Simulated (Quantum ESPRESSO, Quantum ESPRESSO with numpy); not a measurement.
# GeCl2 (invented, fluorite type): deformation potentials from strained cells, part 3 of 3

Wanted: volume and shear deformation potentials of GeCl2 (invented, fluorite type), with elastic constants from the same runs. The cell was relaxed beforehand at this level; its volume lies 15.2 % over that of the starting entry.

Quantum ESPRESSO 7.5; DFT LDA, scalar-relativistic, plane waves, PseudoDojo norm-conserving pseudopotentials.

So far. Step 10 (Ground state of the strained cell: along z, -1 %): The run ends at a pressure of 1.04 GPa.

### Step 15. Strained cell: shear along [111], -1 %

bands.in

```
&control
  verbosity = 'high'
   calculation = 'bands'
   prefix = 'x'
   outdir = './tmp'
   pseudo_dir = './pseudo'
/
&system
  nbnd = 20
   ibrav = 0
   nat = 3
   ntyp = 2
   ecutwfc = 78.0
   occupations = 'fixed'
/
&electrons
  diago_full_acc = .true.
  diago_thr_init = 1.0d-9
   conv_thr = 1.0d-10
   mixing_beta = 0.7
   electron_maxstep = 100
/
ATOMIC_SPECIES
 Ge     72.6300  Ge.upf
 Cl     35.4500  Cl.upf
CELL_PARAMETERS angstrom
    -0.063951745    3.165611365    3.165611365
     3.165611365   -0.063951745    3.165611365
     3.165611365    3.165611365   -0.063951745
ATOMIC_POSITIONS crystal
 Ge     0.000000000   0.000000000   0.000000000
 Cl     0.251656058   0.251656058   0.251656058
 Cl     0.748343942   0.748343942   0.748343942
K_POINTS crystal
 7
   0.000000000  0.210418372  0.210418372 1
   0.210418372  0.000000000  0.210418372 1
   0.210418372  0.210418372  0.000000000 1
   0.000000000  0.500000000  0.000000000 1
   0.500000000  0.000000000  0.000000000 1
   0.000000000  0.000000000  0.500000000 1
   0.500000000  0.500000000  0.500000000 1
```

Launch:

```console
$ OMP_NUM_THREADS=1 mpirun -n 4 pw.x -nk 4 -in bands.in > bands.out
```

Output:

```text
[banner, memory and clock lines left out]
Program PWSCF v.7.5

     Atomic positions and unit cell read from directory:
     ./tmp/x.save/

     Message from routine setup:
     using ibrav=0 with symmetry is DISCOURAGED, use correct ibrav instead

     G-vector sticks info

     bravais-lattice index     =            0
     lattice parameter (alat)  =       8.4609  a.u.
     unit-cell volume          =     441.1260 (a.u.)^3
     number of atoms/cell      =            3
     number of atomic types    =            2
     number of electrons       =        28.00
[...]
8.8000  13.3596  13.7208  14.6373

          k = 0.0030 0.0030 0.2947 (  5127 PWs)   bands (ev):

[...]
8.8000  13.3596  13.7208  14.6373

          k = 0.3501-0.3431 0.3501 (  5138 PWs)   bands (ev):

[...]
10.0385  13.5020  14.2477  14.6426

     [... levels at further points cut ...]
          k = 0.3572 0.3572 0.3572 (  5138 PWs)   bands (ev):

   -19.0186 -19.0186 -19.0128 -19.0110 -19.0110  -9.0376  -8.9405  -1.9644
     1.8425   1.9130   1.9130   2.6439   2.6439   5.1160   9.4057   9.4057
    10.3666  13.3991  14.5515  14.5515

     XML data file, pseudopotentials, collected wavefunctions
```

Elapsed: 2.7 s, on 4 MPI ranks of Arm Neoverse V1, shared host; peak memory 0.25 GiB; 11 s of CPU time.

From the highest filled level of the list; bands 1 to 14 are filled. Levels at the listed points:

| k1 | k2 | k3 | band 12 (eV) | band 13 (eV) | band 14 (eV) | band 15 (eV) | band 16 (eV) | band 17 (eV) |
| --- | --- | --- | --- | --- | --- | --- | --- | --- |
| 0 | 0.2104 | 0.2104 | -1.405 | -1.319 | -1.242 | 2.232 | 3.586 | 3.684 |
| 0.2104 | 0 | 0.2104 | -1.405 | -1.319 | -1.242 | 2.232 | 3.586 | 3.684 |
| 0.2104 | 0.2104 | 0 | -1.405 | -1.319 | -1.242 | 2.232 | 3.586 | 3.684 |
| 0 | 0.5 | 0 | -2.428 | -2.36 | -0.001 | 4.09 | 4.286 | 4.923 |
| 0.5 | 0 | 0 | -2.428 | -2.36 | -0.001 | 4.09 | 4.286 | 4.923 |
| 0 | 0 | 0.5 | -2.428 | -2.36 | -0.001 | 4.09 | 4.286 | 4.923 |
| 0.5 | 0.5 | 0.5 | -2.472 | -2.472 | 0 | 4.29 | 4.29 | 5.25 |

### Step 16. Deformation potentials

Levels of different cells share no zero. Differences between bands need none; single edges are taken against the potential at the nuclei and a deep semicore band.

This step: DFT LDA, scalar-relativistic, plane waves, PseudoDojo norm-conserving pseudopotentials (Quantum ESPRESSO with numpy post-processing).

This step gave:

* bulk modulus: 57.9 GPa
* conduction volume potential: 1.921 eV, from the deepest semicore band
* valence volume potential: -0.814 eV, from the deepest semicore band
* C11: 118.2 GPa
* C12: 27.6 GPa
* C44: 4.7 GPa
* Ξu of the Δ valleys: 3.929 eV, Herring-Vogt Xi_u of that conduction valley
* effective acoustic potentials: 3.67 eV, electrons, as the scattering model takes them: the volume part, with a shear part where a uniaxial potential or b and d were obtained; below cubic symmetry the r.m.s. over the strain directions that were run, each counted once
* volume deformation potential of the gap: 2.735 eV, dE_gap/dlnV
* pressure coefficient of the gap: -47.2 meV/GPa

Central differences at +-0.01; hydro per unit volume strain; trig: xy = yz = xz; mean over a degenerate set; potential at the nuclei: smooth potential under a Gaussian of 0.2 Å, mean over atoms; neither reference gives absolute potentials. Deformation, by row:

| strain | band | point | kx (Å⁻¹) | ky (Å⁻¹) | kz (Å⁻¹) | dE/d(strain), from the electrostatic potential at the nuclei (eV) | the same from the deepest semicore band (eV) | lowest branch less the mean (eV) | highest branch less the mean (eV) |
| --- | --- | --- | --- | --- | --- | --- | --- | --- | --- |
| hydro | conduction | Γ-X 0.42 | 0.413 | 0 | 0 | -0.441 | 1.921 | - | - |
| hydro | valence | L | 0.491 | -0.491 | 0.491 | -3.176 | -0.814 | - | - |
| zz | conduction | Γ-X 0.42 | 0.413 | 0 | 0 | -1.747 | 0.619 | - | - |
| zz | conduction | Γ-X 0.42 | 0 | 0 | 0.413 | 2.183 | 4.549 | - | - |
| zz | valence | L | 0.491 | -0.491 | 0.491 | -3.171 | -0.805 | - | - |
| trig | conduction | Γ-X 0.42 | 0.413 | 0 | 0 | -0.024 | -0.074 | - | - |
| trig | valence | L | 0.491 | -0.491 | 0.491 | 0.091 | 0.041 | - | - |
| trig | valence | L | -0.491 | -0.491 | -0.491 | -0.238 | -0.289 | - | - |

One per cent more volume, by uniform scaling, moves the gap of 2.23 eV by +27 meV.

### Step 17. What came out

```
bulk modulus                            : 57.9 GPa
conduction volume potential             : 1.921 eV, from the deepest semicore band
valence volume potential                : -0.814 eV, from the deepest semicore band
C11                                     : 118.2 GPa
C12                                     : 27.6 GPa
C44                                     : 4.7 GPa
Ξu of the Δ valleys                     : 3.929 eV, Herring-Vogt Xi_u of that conduction valley
effective acoustic potentials           : 3.67 eV, electrons, as the scattering model takes them: the volume part, with a shear part where a uniaxial potential or b and d were obtained; below cubic symmetry the r.m.s. over the strain directions that were run, each counted once
volume deformation potential of the gap : 2.735 eV, dE_gap/dlnV
pressure coefficient of the gap         : -47.2 meV/GPa
```

The gap changes by 2.73 eV per unit of uniform volume strain, and by -47 meV per GPa of hydrostatic pressure. Uniform shrinking of the cell narrows the gap. A stretch along a cube axis splits the equivalent conduction valleys, which repopulates them and changes the conductivity mass. Differences between bands need no reference. Shifts of a single edge depend on the reference, and neither one used here is absolute. Spin–orbit coupling is left out, which can shift and split bands of the heavier elements. The structure was built on a prototype and is not known to exist; its stability against other structures was not tested. A zone-centre mode is imaginary: this structure is unstable and would distort.

[Launcher and loader lines and one remark on files are left out of these logs.]

[Logs are printed without paths, hosts, clocks, repeated set-up lines and the standing remarks that a program may print on its own settings, such as how far it seeks lower states.]

[Hosts, paths, dates, database ids (printed as entryN), source tags and the programs' standing remarks are cut or masked in the printed files.]
